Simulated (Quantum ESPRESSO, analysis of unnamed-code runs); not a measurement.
# Force constant and deuterium shift of the N–H stretch at a boron vacancy in cubic boron nitride

## Problem

A boron vacancy in cubic boron nitride (zinc-blende structure, space group $F\bar{4}3m$) leaves four nitrogen atoms with broken bonds that lack three electrons in all. One trapped hydrogen atom supplies one of them, and the charge $-2$ supplies the other two. In its stretch the hydrogen vibrates far above the modes computed for the nitrogen atoms around it, and its line in an infrared spectrum can serve as a fingerprint of the defect. The usual test of such an assignment is to replace hydrogen by deuterium and look for the line again, which requires knowing where to look.

| quantity | symbol | value | unit | origin |
| --- | --- | --- | --- | --- |
| local mode | $\tilde\nu_1$ | 2898.6 | cm⁻¹ | computed [1] |
| highest mode carried mainly by host atoms among the displaced ones | $\tilde\nu_h$ | 936.2 | cm⁻¹ | computed [1] |
| share of the squared mass-weighted amplitude on the H atom | $p$ | 0.934 | – | computed [1] |
| its mass in the calculation | $m_1$ | 1.0080 | u | tabulated atomic mass |
| mass of the new isotope | $m_2$ | 2.0141 | u | tabulated isotope mass |
| mass of a nearest neighbour, N (1 within 12 % of the shortest distance) | $M$ | 14.01 | u | tabulated atomic mass |
| shortest distance to a neighbour | $d$ | 1.059 | Å | computed [2] |

[1] Computed: Quantum ESPRESSO 7.5, plane-wave DFT, PBE, GBRV 1.5 PBE potentials; harmonic modes of the atoms near the defect from central differences of forces, the other atoms held.

[2] Computed: Quantum ESPRESSO 7.5, plane-wave DFT, PBE, GBRV 1.5 PBE potentials; relaxation of all atoms of a defect supercell at fixed charge in a uniform background.

Constants: $u$ = 1.6605×10⁻²⁷ kg; $c$ = 2.9979×10⁸ m/s.

The frequencies, the amplitude share and the distance are computed with density-functional theory (PBE), the frequencies in the harmonic approximation.

1. What mass moves against the hydrogen, and how many nitrogen atoms is that?
2. What force constant does the line imply?
3. Where does the line go with deuterium? Compare a rigid cage and a free N–H pair.
4. How strongly does the new line depend on the counter-mass?

## Two masses on one spring

Let the hydrogen, mass $m$, be tied by a spring $k$ to a single counter-mass $\chi M$ that stands for everything moving against it. The approximation is that no other spring acts on either body. The relative motion then obeys

$$\omega^2 = k\left(\frac{1}{m}+\frac{1}{\chi M}\right).$$

The two momenta cancel, so the displacements are inversely proportional to the masses, and the squared mass-weighted amplitudes stand as $1/m$ to $1/\chi M$. The share of the hydrogen is therefore

$$p=\frac{\chi M}{m+\chi M},\qquad \chi M=\frac{p\,m}{1-p}.$$

An isotope changes $m$ but not the electrons, and so not $k$. If $\chi M$ is also kept fixed,

$$\tilde\nu_2=\tilde\nu_1\sqrt{\frac{1/m_2+1/\chi M}{1/m_1+1/\chi M}}.$$

The limit $\chi\to\infty$ is a rigid cage, and $\chi=1$ is a free diatomic molecule.

## 1. The counter-mass

$$\chi M=\frac{0.934\times1.0080\ \text{u}}{1-0.934}=14.3\ \text{u},\qquad \chi=\frac{14.3}{14.01}=1.02$$

The hydrogen moves against one nitrogen atom. The geometry agrees, with a single neighbour at the bonding distance of 1.059 Å.

Since $d(\chi M)/dp=m/(1-p)^2$, half a unit in the last digit of $p$ moves the counter-mass by about 0.1 u, a little under 1 %.

## 2. The force constant

The reduced mass is

$$\mu=\frac{m_1\,\chi M}{m_1+\chi M}=\frac{1.0080\times14.3}{1.0080+14.3}\ \text{u}=0.9416\ \text{u}.$$

With a factor of 100 to turn cm⁻¹ into m⁻¹,

$$k=\mu\,(2\pi c\,\tilde\nu_1)^2=0.9416\times1.6605\times10^{-27}\ \text{kg}\times\left(2\pi\times2.9979\times10^{8}\times100\times2898.6\ \text{s}^{-1}\right)^2=466\ \text{N/m}.$$

The unit kg s⁻² is N/m, as it should be. Because $k$ goes as the square of the frequency, an error of about 2 % in the PBE frequency, common for stretches of bonds to hydrogen, means about 4 % in $k$.

## 3. The deuterium line

With the counter-mass taken from the share,

$$\tilde\nu_2=2898.6\ \text{cm}^{-1}\sqrt{\frac{1/2.0141+1/14.3}{1/1.0080+1/14.3}}=2116.9\ \text{cm}^{-1}.$$

The rigid cage gives

$$\tilde\nu_2^{(0)}=2898.6\ \text{cm}^{-1}\sqrt{\frac{1.0080}{2.0141}}=2050.6\ \text{cm}^{-1},$$

and the free N–H pair gives

$$\tilde\nu_2^{(1)}=2898.6\ \text{cm}^{-1}\sqrt{\frac{1.0080\times(2.0141+14.01)}{2.0141\times(1.0080+14.01)}}=2118.2\ \text{cm}^{-1}.$$

The ratio of the two lines is $\tilde\nu_1/\tilde\nu_2=2898.6/2116.9=1.369$, clearly below the 1.41 of the rigid cage.

## 4. Sensitivity to the counter-mass

Differentiating the isotope formula gives

$$\frac{d\ln\tilde\nu_2}{d\ln(\chi M)}=-\frac{p_1-p_2}{2}\approx-0.03,$$

where $p_1\approx0.93$ and $p_2\approx0.88$ are the shares of hydrogen and deuterium in the two-mass model. One per cent of counter-mass is thus worth only about 0.6 cm⁻¹, and the rounding of $p$ about 0.5 cm⁻¹.

## Against the full dynamical matrix

The reference is the dynamical matrix of the same PBE calculation, solved again with the deuterium mass. It is full in that it keeps all force constants among the displaced atoms, but these are only the hydrogen and the nitrogen atoms around the vacancy. Every boron atom is held. The estimates take their frequency and amplitude share from the same matrix, so the comparison tests the reduction to two masses and one spring. It does not test PBE, the harmonic approximation or the holding of the other atoms.

| quantity | by hand | reference | unit | hand value less reference |
| --- | --- | --- | --- | --- |
| counter-mass from the share against the dynamical matrix with the new mass | 2116.9 | 2120.8 (a) | cm⁻¹ | −3.9 |
| rigid cage against the dynamical matrix with the new mass | 2050.6 | 2120.8 (a) | cm⁻¹ | −70 |
| free diatomic against the dynamical matrix with the new mass | 2118.2 | 2120.8 (a) | cm⁻¹ | −2.6 |

(a) Full calculation, as in [1].

The rigid cage is 70 cm⁻¹ too low because it denies the nitrogen its recoil. Letting one nitrogen atom move removes nearly all of that error. The remaining miss of −3.9 cm⁻¹ is small, but larger than the rounding of $p$ explains.

Its origin can be narrowed down. A normal frequency is stationary against small changes of the vibration pattern, so a small change of $m$ acts only through the kinetic energy of that atom:

$$\frac{d\ln\tilde\nu}{d\ln m}=-\frac{p}{2}.$$

This holds for any set of harmonic springs. The estimate therefore starts from hydrogen with the right slope, and its error lies in keeping $\chi M$ fixed on the way to deuterium.

The bonds from the nitrogen to its boron neighbours, which cannot move in this calculation, give a reason why it should not stay fixed. If they act as a spring $K$ to the cage, the nitrogen responds at frequency $\omega$ like a mass $M-K/\omega^2$, which shrinks as the line comes down. A smaller counter-mass raises the deuterium line, which is the sign required. If the nitrogen alone on this spring would vibrate at several hundred cm⁻¹, the reduction is several per cent and the effect a few cm⁻¹, so the size is reasonable too.

This spring cannot be the only one, however. By itself it would make the nitrogen move more and push $p$ below the value $M/(m_1+M)$ of a free pair, whereas the computed share lies slightly above that value. A restoring force from the surroundings on the hydrogen itself raises the share again. Which atoms supply that force cannot be read from the share and the frequencies. The free pair leaves out both forces, which shift the deuterium line in opposite directions, so its closer hit owes something to cancellation.

## What the result says about this defect

The hydrogen in this vacancy belongs to one nitrogen atom, and its highest mode is the stretch of an N–H bond with a force constant of about 466 N/m. In the harmonic calculation, with the boron atoms held, deuterium puts the line close to 2120 cm⁻¹. One recoiling nitrogen atom is enough to come within 4 cm⁻¹ of that value. The line also remains more than twice as high as the highest host-like mode of the displaced atoms, at 936.2 cm⁻¹. That mode does not mark the upper end of the crystal's own vibrations, however, because in those the boron atoms move too. How far the line would shift if they were free to move is not tested here. The two-mass picture would fail for a mode that came down among the host vibrations, or for a hydrogen shared between several neighbours.

For a search in a measured spectrum, anharmonicity matters more than the miss discussed above. It typically lowers an N–H stretch by roughly 100 to 200 cm⁻¹, and the N–D stretch by less, since the heavier atom stays nearer the bottom of the well. Both lines should then lie below their harmonic positions, with a ratio somewhat smaller than 1.369.

Measured cost of this study's runs, whether or not they are used above (Quantum ESPRESSO's pw.x, PBE, cutoff 789.1 eV), all on 4 MPI ranks of Arm Neoverse V1, shared host:

| run | formula | atoms | charge | k-mesh | runs | wall time |
| --- | --- | --- | --- | --- | --- | --- |
| cell relaxation | BN | 2 | 0 | 10×10×10 | 1 | 5.6 s |
| relaxation of atoms | B31HN32 | 64 | -2 | – | 1 | 1.7 min |
| SCF | B31HN32 | 64 | -2 | – | 30 | 10 to 13 s each |
